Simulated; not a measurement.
# Is SiBMo in the AlB2 type a stable metal?

Question: is the lattice of SiBMo in the AlB2 type stable, and if so, what are its coupling constant and resistivity?

Method: DFT PBE, scalar-relativistic, plane waves, PAW; PAW set soft_1.

The structure was built from a prototype and need not be the compound's stable phase.

### Step 1. The starting structure

It takes space group P-6m2 (No. 187, hexagonal). Conventional cell: a = 3.606 Å, b = 3.606 Å, c = 3.786 Å, α = 90.00°, β = 90.00°, γ = 120.00°. Mo has 6 Si at 2.81 Å and 6 B at 2.81 Å nearest. Nearest to B lie 3 Si at 2.08 Å and 6 Mo at 2.81 Å. Si has 3 B at 2.08 Å and 6 Mo at 2.81 Å nearest. Farther neighbours are not listed.

### Step 2. Rough relaxation

The start is far from rest, so a relaxation with loose thresholds does the first part.

The input, input.yaml:

```yaml
crystal:
  lattice:
    - [3.60572, 0.0, 0.0]
    - [-1.80286, 3.12264, 0.0]
    - [0.0, 0.0, 3.786]
  atoms:
    - { symbol: Mo, position: [0.0, 0.0, 0.0] }
    - { symbol: B, position: [0.33333333, 0.66666667, 0.5] }
    - { symbol: Si, position: [0.66666667, 0.33333333, 0.5] }
kpoints:
  mp_grid: { grid: [6, 6, 6] }
hamiltonian:
  xc: pbe
  pseudopotentials: { kind: paw, paw: { folder: soft_1 } }
scf:
  occupations: { method: gaussian, width: 0.1 }
output:
  forces: true
  stress: true
  eigenvalues: true
relax:
  adjacent_minimum: "off"
  f_tol: 0.05
  max_steps: 80
  cell: { stress_tol: 0.5 }
```

On the command line:

```sh
dft run input.yaml --threads 4 --pin off --max-ram 12288MiB --backend cpu --events-out ev --progress --plain --runs-dir out
```

Numbers of over 12 decimals in the logs are rounded to 6 here.

The log of the run:

```text
The last accepted step is kept in <dir> (removed where the run ends without a failure and the disk answers)
Engine: dft, aarch64-unknown-linux-gnu
Pseudopotentials: kind: paw
Pseudopotential: Mo, paw, valence charge 14, recommended cutoff 420 eV (normal), soft_1/Mo.paw
Pseudopotential: B, paw, valence charge 3, recommended cutoff 420 eV (normal), soft_1/B.paw
Pseudopotential: Si, paw, valence charge 4, recommended cutoff 420 eV (normal), soft_1/Si.paw
Functional definition: PBE
  parameter kappa = 0.804
  parameter beta = 0.066725
  exchange = pbe_x(kappa = kappa, mu = beta*pi^2/3)
  correlation = pbe_c(beta = beta)
Crystal: 3 atoms, lattice volume = 42.628 Å³
Basis set: ecut = 420 eV, 829 PW (Γ), exchange–correlation on 50×50×54 points (8 copies of the dense FFT grid, shifted against one another)
Bands: 15, of which v1, the nominal top of the filled ones, is band 11 counted from 1 (10 counted from 0)
Symmetry: 12 space group operations
Space group: P-6m2 (ITA 187), of the structure as read, at distance tolerance 3.5e-5 Å
k-points: 28 of 216 (time reversal used)
Non-local potential: Mo, projectors of the file, l = 0: 3, l = 1: 2, l = 2: 2, l = 3: 1
Non-local potential: B, projectors of the file, l = 0: 2, l = 1: 2, l = 2: 1
Non-local potential: Si, projectors of the file, l = 0: 2, l = 1: 2, l = 2: 1
PAW form: soft (Blöchl's): semilocal exchange-correlation on the pseudo side does not see the compensation charge
PAW one-centre angular grid: Mo, 590 points (default); XC on 64 Gauss nodes
PAW one-centre angular grid: B, 110 points (default); XC on 64 Gauss nodes
PAW one-centre angular grid: Si, 110 points (default); XC on 64 Gauss nodes
Initial density: superposition of atomic densities (chi_scale 0.1, normalization cell, long waves kept (reshape's long-wave potential 0.00 eV rms))
Initial wavefunctions: pseudopotential atomic-orbital guess
Functional: x = pbe(κ = 0.804, μ = 0.219515), c = pbe(β = 0.066725)
SCF iter   1: F=—  HF=-5749.052734 eV  |F-HF|=—  |Δ(HF+E_count)|=         —  Δρ=1.36e-1  dr2=1.81e1  ethr=3.10e-3  ⟨swp⟩=5.5  Hψ=2420  notcnv=0
preconditioner: auto → none  [metal: Δε(μ)=0.024 eV  Ē_g=7.491 eV  σ=0.100 eV  W_gap=0.14  n_scr=8 (ndim 8)  ℏωp=20.5 eV  f_vac=0.000  D(μ)=3.03/eV (n_scr^D=28)  sad-step TF]
SCF iter   2: F=—  HF=-5747.621225 eV  |F-HF|=—  |Δ(HF+E_count)|=    1.43e0  Δρ=9.93e-2  dr2=9.77e0  ethr=3.10e-3  ⟨swp⟩=2.1  Hψ=772  notcnv=0  defer=7
SCF iter   3: F=—  HF=-5746.037369 eV  |F-HF|=—  |Δ(HF+E_count)|=    1.58e0  Δρ=2.64e-2  dr2=6.90e-1  ethr=3.10e-3  ⟨swp⟩=3.4  Hψ=883  notcnv=0  defer=7
SCF iter   4: F=—  HF=-5745.930557 eV  |F-HF|=—  |Δ(HF+E_count)|=   1.07e-1  Δρ=4.38e-3  dr2=7.75e-3  ethr=3.10e-3  ⟨swp⟩=2.2  Hψ=748  notcnv=0  defer=4
SCF iter   5: F=—  HF=-5745.929578 eV  |F-HF|=—  |Δ(HF+E_count)|=   9.79e-4  Δρ=1.49e-3  dr2=7.89e-4  ethr=3.69e-5  ⟨swp⟩=2.5  Hψ=675  notcnv=0  defer=4
SCF iter   6: F=—  HF=-5745.929390 eV  |F-HF|=—  |Δ(HF+E_count)|=   1.88e-4  Δρ=2.26e-4  dr2=4.31e-5  ethr=3.76e-6  ⟨swp⟩=2.2  Hψ=610  notcnv=0  defer=4
SCF iter   7: F=—  HF=-5745.929402 eV  |F-HF|=—  |Δ(HF+E_count)|=   1.17e-5  Δρ=3.78e-5  dr2=2.26e-7  ethr=2.05e-7  ⟨swp⟩=2.2  Hψ=546  notcnv=0  defer=4
SCF iter   8: F=-5745.929402 eV  HF=-5745.929402 eV  |F-HF|=3.12e-9  |Δ(HF+E_count)|=   1.95e-7  Δρ=7.99e-6  dr2=1.27e-8  ethr=4.76e-10  ⟨swp⟩=5.8  Hψ=1956  notcnv=0
SCF 1 converged in 8 iterations: F = -5745.929402 eV  dr2 = 1.27e-8
  greatest PAW one-centre occupation: 0.999 electrons in one spin orbital (limit 2), on the Mo atom at site 0 (counted from 0), in its partial waves of l = 0
relax step   1: F+E_penalty+E_count = -5745.92940216 eV  Δ(F+E_penalty+E_count) = +0.000e0 eV  max|allowed force component| = 1.295e-16 eV/Å  Δτ_max = 0.0000 Å  P = -26.318 GPa  Ω = 42.628 Å³  (8 SCF iters, dr2 threshold 1.00e-7 eV, accepted)
Crystal: 3 atoms, lattice volume = 38.164 Å³
Basis set: ecut = 420 eV, 751 PW (Γ), exchange–correlation on 50×50×54 points (8 copies of the dense FFT grid, shifted against one another)
Initial density: handed on by an earlier stage of this run
Initial wavefunctions: those handed on with the density
iter 1 solved again at ethr=1.72e-3 eV; its pass at ethr=3.10e-3 eV (dr2=3.62e-1 eV) is discarded
SCF iter   1: F=—  HF=-5746.591693 eV  |F-HF|=—  |Δ(HF+E_count)|=         —  Δρ=2.07e-2  dr2=3.64e-1  ethr=1.72e-3  ⟨swp⟩=1.0  Hψ=2721  notcnv=0
preconditioner: auto → none  [metal: Δε(μ)=0.098 eV  Ē_g=7.389 eV  σ=0.100 eV  W_gap=0.43  n_scr=8 (ndim 8)  ℏωp=21.7 eV  f_vac=0.000  D(μ)=1.64/eV (n_scr^D=20)]
SCF iter   2: F=—  HF=-5746.527805 eV  |F-HF|=—  |Δ(HF+E_count)|=   6.39e-2  Δρ=5.78e-3  dr2=2.62e-2  ethr=1.72e-3  ⟨swp⟩=2.0  Hψ=556  notcnv=0
SCF iter   3: F=—  HF=-5746.522957 eV  |F-HF|=—  |Δ(HF+E_count)|=   4.85e-3  Δρ=1.01e-3  dr2=1.75e-4  ethr=1.25e-4  ⟨swp⟩=1.4  Hψ=577  notcnv=0
SCF iter   4: F=—  HF=-5746.523030 eV  |F-HF|=—  |Δ(HF+E_count)|=   7.38e-5  Δρ=3.11e-4  dr2=3.38e-5  ethr=8.31e-7  ⟨swp⟩=2.2  Hψ=712  notcnv=0
SCF iter   5: F=—  HF=-5746.523023 eV  |F-HF|=—  |Δ(HF+E_count)|=   7.76e-6  Δρ=6.74e-5  dr2=7.85e-7  ethr=1.61e-7  ⟨swp⟩=2.8  Hψ=696  notcnv=0
SCF iter   6: F=-5746.523023 eV  HF=-5746.523023 eV  |F-HF|=8.61e-9  |Δ(HF+E_count)|=   2.78e-7  Δρ=1.24e-5  dr2=3.34e-8  ethr=1.43e-9  ⟨swp⟩=5.3  Hψ=1876  notcnv=0
SCF 2 converged in 6 iterations: F = -5746.523023 eV  dr2 = 3.34e-8
relax step   2: F+E_penalty+E_count = -5746.52302284 eV  Δ(F+E_penalty+E_count) = -5.936e-1 eV  max|allowed force component| = 1.295e-16 eV/Å  Δτ_max = 0.0000 Å  P = -14.250 GPa  Ω = 38.164 Å³  energy of the carried Pulay correction = +1.324e-3 eV  (6 SCF iters, dr2 threshold 3.00e-7 eV, accepted)
Crystal: 3 atoms, lattice volume = 34.879 Å³
Basis set: ecut = 420 eV, 671 PW (Γ), exchange–correlation on 50×50×54 points (8 copies of the dense FFT grid, shifted against one another)
iter 1 solved again at ethr=9.65e-4 eV; its pass at ethr=3.10e-3 eV (dr2=2.03e-1 eV) is discarded
SCF iter   1: F=—  HF=-5746.743499 eV  |F-HF|=—  |Δ(HF+E_count)|=         —  Δρ=1.72e-2  dr2=2.03e-1  ethr=9.65e-4  ⟨swp⟩=1.0  Hψ=2738  notcnv=0
preconditioner: auto → none  [metal: Δε(μ)=0.076 eV  Ē_g=7.960 eV  σ=0.100 eV  W_gap=0.38  n_scr=8 (ndim 8)  ℏωp=22.7 eV  f_vac=0.000  D(μ)=0.95/eV (n_scr^D=8)]
SCF iter   2: F=—  HF=-5746.705737 eV  |F-HF|=—  |Δ(HF+E_count)|=   3.78e-2  Δρ=5.42e-3  dr2=1.65e-2  ethr=9.65e-4  ⟨swp⟩=2.1  Hψ=567  notcnv=0
SCF iter   3: F=—  HF=-5746.702343 eV  |F-HF|=—  |Δ(HF+E_count)|=   3.39e-3  Δρ=8.16e-4  dr2=1.49e-4  ethr=7.86e-5  ⟨swp⟩=1.8  Hψ=490  notcnv=0
SCF iter   4: F=—  HF=-5746.702382 eV  |F-HF|=—  |Δ(HF+E_count)|=   3.89e-5  Δρ=2.55e-4  dr2=1.41e-5  ethr=7.08e-7  ⟨swp⟩=2.4  Hψ=682  notcnv=0
SCF iter   5: F=—  HF=-5746.702382 eV  |F-HF|=—  |Δ(HF+E_count)|=   1.47e-9  Δρ=5.29e-5  dr2=3.86e-7  ethr=6.70e-8  ⟨swp⟩=2.7  Hψ=701  notcnv=0
SCF iter   6: F=-5746.702383 eV  HF=-5746.702383 eV  |F-HF|=1.63e-9  |Δ(HF+E_count)|=   1.82e-7  Δρ=7.28e-6  dr2=8.02e-9  ethr=1.43e-9  ⟨swp⟩=5.1  Hψ=1726  notcnv=0
SCF 3 converged in 6 iterations: F = -5746.702383 eV  dr2 = 8.02e-9
relax step   3: F+E_penalty+E_count = -5746.70238259 eV  Δ(F+E_penalty+E_count) = -1.794e-1 eV  max|allowed force component| = 1.264e-16 eV/Å  Δτ_max = 0.0000 Å  P = +0.968 GPa  Ω = 34.879 Å³  energy of the carried Pulay correction = +2.397e-3 eV  (6 SCF iters, dr2 threshold 3.00e-7 eV, accepted)
[...]
relax step   4: F+E_penalty+E_count = -5746.71842788 eV  Δ(F+E_penalty+E_count) = -1.605e-2 eV  max|allowed force component| = 2.591e-16 eV/Å  Δτ_max = 0.0000 Å  P = +1.601 GPa  Ω = 34.597 Å³  energy of the carried Pulay correction = +2.496e-3 eV  (6 SCF iters, dr2 threshold 3.00e-7 eV, accepted)
[...]
relax step   5: F+E_penalty+E_count = -5746.71963454 eV  Δ(F+E_penalty+E_count) = -1.207e-3 eV  max|allowed force component| = 1.218e-16 eV/Å  Δτ_max = 0.0000 Å  P = -0.144 GPa  Ω = 34.860 Å³  energy of the carried Pulay correction = +2.407e-3 eV  (6 SCF iters, dr2 threshold 3.00e-7 eV, accepted)
Basis set: ecut = 420 eV, 677 PW (Γ), exchange–correlation on 48×48×48 points (8 copies of the dense FFT grid, shifted against one another)
Initial wavefunctions: pseudopotential atomic-orbital guess (no wavefunctions were taken with the density)
iter 1 solved again at ethr=2.21e-7 eV; its pass at ethr=3.10e-3 eV (dr2=4.64e-5 eV) is discarded
SCF iter   1: F=—  HF=-5746.718145 eV  |F-HF|=—  |Δ(HF+E_count)|=         —  Δρ=2.25e-4  dr2=2.30e-6  ethr=2.21e-7  ⟨swp⟩=2.6  Hψ=3525  notcnv=0
preconditioner: auto → none  [metal: Δε(μ)=0.046 eV  Ē_g=7.893 eV  σ=0.100 eV  W_gap=0.26  n_scr=8 (ndim 8)  ℏωp=22.7 eV  f_vac=0.000  D(μ)=1.89/eV (n_scr^D=20)]
SCF iter   2: F=—  HF=-5746.718156 eV  |F-HF|=—  |Δ(HF+E_count)|=   1.07e-5  Δρ=1.11e-4  dr2=5.16e-7  ethr=1.09e-8  ⟨swp⟩=2.0  Hψ=722  notcnv=0
SCF iter   3: F=—  HF=-5746.718157 eV  |F-HF|=—  |Δ(HF+E_count)|=   1.68e-6  Δρ=1.10e-5  dr2=2.12e-8  ethr=2.46e-9  ⟨swp⟩=2.0  Hψ=713  notcnv=0
iter 4 did not close the SCF: its close was put off for the readings that it lacked (scf_convergence_deferred on its scf_iter line)
SCF iter   4: F=-5746.718157 eV  HF=-5746.718157 eV  |F-HF|=2.71e-10  |Δ(HF+E_count)|=   1.15e-8  Δρ=2.71e-6  dr2=1.39e-9  ethr=1.01e-10  ⟨swp⟩=2.7  Hψ=711  notcnv=0
iter 5 did not close the SCF: its close was put off for the readings that it lacked (scf_convergence_deferred on its scf_iter line)
SCF iter   5: F=-5746.718157 eV  HF=-5746.718157 eV  |F-HF|=7.00e-11  |Δ(HF+E_count)|=  1.37e-10  Δρ=8.11e-7  dr2=1.63e-10  ethr=6.63e-12  ⟨swp⟩=2.8  Hψ=704  notcnv=0
SCF iter   6: F=-5746.718157 eV  HF=-5746.718157 eV  |F-HF|=5.46e-12  |Δ(HF+E_count)|=  3.64e-12  Δρ=2.42e-7  dr2=1.34e-11  ethr=1.00e-12  ⟨swp⟩=2.1  Hψ=1310  notcnv=0
SCF 6 converged in 6 iterations: F = -5746.718157 eV  dr2 = 1.34e-11
relax step   6: F+E_penalty+E_count = -5746.71815743 eV  Δ(F+E_penalty+E_count) = +1.477e-3 eV  max|allowed force component| = 1.234e-16 eV/Å  Δτ_max = 0.0000 Å  P = -0.172 GPa  Ω = 34.860 Å³  stress off target by 1.80e-1 GPa  SCF on the basis re-selected at this cell (its energy is not comparable with the rows above)  (6 SCF iters)
basis re-selected at this cell: Δ(F+E_penalty+E_count) = +1.477e-3 eV, ΔP = -0.028 GPa vs the last step (what re-selecting the basis moved, of the pressure what is left beyond the Pulay correction that the steps carried, after the strain that the cell walked since its last selection, with what the two solves' SCF thresholds leave and, on support functions, any second-order correction that the steps lacked; it is no measure of the basis error at this ecutwfc). The dense FFT grid was sized anew with the basis: this SCF ran on 24×24×24 points, the steps before it on 25×25×27, so part of this shift can come from that change (see relax.cell in the input reference). [rest of the remark cut]
SCF converged after 6 iterations
Free energy (F): -5746.718157 eV
Harris-Foulkes:  -5746.718157 eV  (|F-HF|=5.46e-12)
Internal energy: -5746.708705 eV  (E = F + TS)
E sigma→0 (E₀):  -5746.713431 eV
Entropy (-TS):   -0.009452 eV (-3.151 meV/atom)
Fermi energy:    16.679214 eV
--- Per-component energies (eV) ---
  E_band       = -57.891758
  E_kinetic    = 516.598649
  E_local      = -1032.875306  (includes V_loc(G=0)·N_el)
  E_nonlocal   = 181.168738
  E_hartree    = 374.840841
  E_xc         = -266.720628
  E_vxc        = -307.845160  (∫ρ·V_xc dr)
  E_paw        = -3802.409102  (= ΣΔE_a)
  E_vpaw       = -164.620417  (= ΣTr[D̂ρ^β])
  E_aug_tail   = 0.000089  (compensation charges beyond the density's cutoff)
  E_ewald      = -1717.311985
  E_smearing   = -0.009452  (= −TS)
  E_closure    = 0.000000  (closes the sum)
  Σ components = -5746.718157   (vs F -5746.718157, Δ=0.00e0)
--- Forces (eV/Å), atoms counted from 1 ---
  atom   1  Mo     0.00000000     0.00000000     0.00000000
  atom   2  B      0.00000000    -0.00000000     0.00000000
  atom   3  Si    -0.00000000     0.00000000     0.00000000
  max |Σ_I F_I| component: 7.40e-17 eV/Å
--- Stress (GPa, compression-positive) ---
       -0.168334       0.000000       0.000000
        0.000000      -0.168334       0.000000
        0.000000       0.000000      -0.179811
  P = ⅓ Tr σ = -0.1722 GPa (-1.722 kbar)
--- Band table (eV; the first three rows and the last of 28) ---
  k-point 0: bands = [... 7 lower, 12.4908, 14.3669, 16.1393, 16.1393, 17.7821, 17.7821, 17.8490, 19.9898]
  k-point 1: bands = [... 7 lower, 12.0931, 14.9567, 14.9609, 14.9609, 17.8168, 17.8168, 18.1568, 20.8688]
  k-point 2: bands = [... 7 lower, 12.8767, 13.8617, 13.8617, 16.2330, 16.2330, 16.3322, 18.9757, 21.9305]
  k-point 27: bands = [... 7 lower, 11.7059, 12.1549, 17.1933, 17.9611, 18.4178, 18.8525, 19.0182, 19.2480]
--- Relaxed structure (5 steps of the walk, 5 accepted, 1 SCFs on fresh bases) ---
  F+E_penalty+E_count = -5746.71815743 eV   max|allowed force component| = 1.234e-16 eV/Å   (the final SCF, on the basis selected at the relaxed cell)
  cell:  # Å, volume = 34.8604 Å³
    - [3.478022, 0, 0.0]
    - [-1.739011, 3.012055, 0.0]
    - [0.0, 0.0, 3.327650]
  atoms:
    - { symbol: Mo, position: [0, 0, 0.0] }
    - { symbol: B, position: [0.333333, 0.666667, 0.5] }
    - { symbol: Si, position: [0.666667, 0.333333, 0.5] }
```

It took 3.7 s on 4 threads of Arm Neoverse V2, shared host; peak memory 0.39 GiB; 13 s of CPU time.

Relaxation path:

| step | energy less that of the first step (eV) | largest force component (eV/Å) | pressure (GPa) | volume (Å³) |
| --- | --- | --- | --- | --- |
| 1 | 0.0000 | 0.0000 | -26.32 | 42.63 |
| 2 | -0.5936 | 0.0000 | -14.25 | 38.16 |
| 3 | -0.7730 | 0.0000 | 0.97 | 34.88 |
| 4 | -0.7890 | 0.0000 | 1.60 | 34.60 |
| 5 | -0.7902 | 0.0000 | -0.14 | 34.86 |
| 6* | -0.7888 | 0.0000 | -0.17 | 34.86 |

Relaxation steps marked * repeat the geometry before them on a plane-wave basis chosen anew for their cell, so energy and pressure can jump there.

Forces are held to the 12 operations that the run works with; a distortion that breaks them can't arise in this run.

| cell as run | before | after | change |
| --- | --- | --- | --- |
| a (Å) | 3.606 | 3.478 | -3.5 % |
| b (Å) | 3.606 | 3.478 | -3.5 % |
| c (Å) | 3.786 | 3.328 | -12.1 % |
| volume (Å³/atom) | 14.21 | 11.62 | -18.2 % |

Final coordinates:

```xyz
3
Lattice="3.4780 0.0000 0.0000 -1.7390 3.0121 0.0000 0.0000 0.0000 3.3276" Properties=species:S:1:pos:R:3 pbc="T T T"
Mo    0.0000    0.0000    0.0000
B     0.0000    2.0080    1.6638
Si    1.7390    1.0040    1.6638
```

This step gave:

- pressure: -0.1722 GPa
- volume per atom: 11.62 Å³/atom
- metallic on mesh: yes
- gap on the k-mesh: 0 eV

The largest force is now zero by symmetry and the largest stress component 0.18 GPa.

### Step 3. Relaxation

Lattice constant and positions set the bands and the force constants, so the cell is relaxed first.

input.yaml, the sections that differ from step 2:

```yaml
crystal:
  lattice:
    - [3.4780217858, 0.0, 0.0]
    - [-1.7390108929, 3.0120552214, 0.0]
    - [0.0, 0.0, 3.3276499062]
  atoms:
    - { symbol: Mo, position: [0.0, 0.0, 0.0] }
    - { symbol: B, position: [0.3333333333, 0.6666666667, 0.5] }
    - { symbol: Si, position: [0.6666666667, 0.3333333333, 0.5] }
kpoints:
  mp_grid: { grid: [9, 9, 10] }
relax:
  adjacent_minimum: "off"
  f_tol: 0.005
  max_steps: 80
  cell: { stress_tol: 0.05 }
# hamiltonian, scf, output: as in step 2
```

The log of the run:

```text
[the first part of the log is left out]
  E_vxc        = -307.867979  (∫ρ·V_xc dr)
  E_paw        = -3802.437820  (= ΣΔE_a)
  E_vpaw       = -164.677535  (= ΣTr[D̂ρ^β])
  E_aug_tail   = 0.000091  (compensation charges beyond the density's cutoff)
  E_ewald      = -1717.683900
  E_smearing   = -0.016179  (= −TS)
  E_closure    = -0.000000  (closes the sum)
  Σ components = -5746.694179   (vs F -5746.694179, Δ=0.00e0)
[...]
--- Stress (GPa, compression-positive) ---
        0.023670       0.000000      -0.000000
        0.000000       0.023670      -0.000000
       -0.000000      -0.000000       0.045079
  P = ⅓ Tr σ = 0.0308 GPa (0.308 kbar)
--- Band table (eV; the first three rows and the last of 72) ---
[...]
--- Relaxed structure (4 steps of the walk, 4 accepted, 1 SCFs on fresh bases) ---
[...]
cell:  # Å, volume = 34.8116 Å³
    - [3.495613, 0.0, 0.0]
    - [-1.747806, 3.027290, 0.0]
    - [0.0, 0.0, 3.289624]
  atoms:
    - { symbol: Mo, position: [0, 0, 0.0] }
    - { symbol: B, position: [0.333333, 0.666667, 0.500000] }
    - { symbol: Si, position: [0.666667, 0.333333, 0.500000] }
```

Wall time 5.6 s (4 threads); peak memory 0.43 GiB.

Step by step:

| step | energy less that of the first step (eV) | largest force component (eV/Å) | pressure (GPa) | volume (Å³) |
| --- | --- | --- | --- | --- |
| 1 | 0.0000 | 0.0000 | 0.23 | 34.86 |
| 2 | -0.0010 | 0.0000 | 0.41 | 34.80 |
| 3 | -0.0013 | 0.0000 | -0.84 | 34.95 |
| 4 | -0.0017 | 0.0000 | 0.03 | 34.81 |
| 5 | -0.0016 | 0.0000 | 0.03 | 34.81 |

The log counts 1 steps on a newly chosen plane-wave basis, not all of them marked here; energy and pressure can jump at such steps.

| conventional cell, symmetrised | before | after | change |
| --- | --- | --- | --- |
| a (Å) | 3.478 | 3.496 | +0.5 % |
| b (Å) | 3.478 | 3.496 | +0.5 % |
| c (Å) | 3.328 | 3.290 | -1.1 % |
| volume (Å³/atom) | 11.62 | 11.60 | -0.1 % |

Final coordinates:

```xyz
3
Lattice="3.4956 0.0000 0.0000 -1.7478 3.0273 0.0000 0.0000 0.0000 3.2896" Properties=species:S:1:pos:R:3 pbc="T T T"
Mo    0.0000    0.0000    0.0000
B     0.0000    2.0182    1.6448
Si    1.7478    1.0091    1.6448
```

Numbers from this step:

```yaml
pressure: 0.03081 GPa
volume_per_atom: 11.60 Å³/atom
```

The largest force is now zero by symmetry and the largest stress component 0.045 GPa.

(Part 1 of 3 ends here.)

[Logs are printed without paths, hosts, clocks, repeated set-up lines and the standing remarks that a program may print on its own settings, such as how far it seeks lower states.]

[Hosts, paths, dates, database ids (printed as entryN), source tags and the programs' standing remarks are cut or masked in the printed files.]
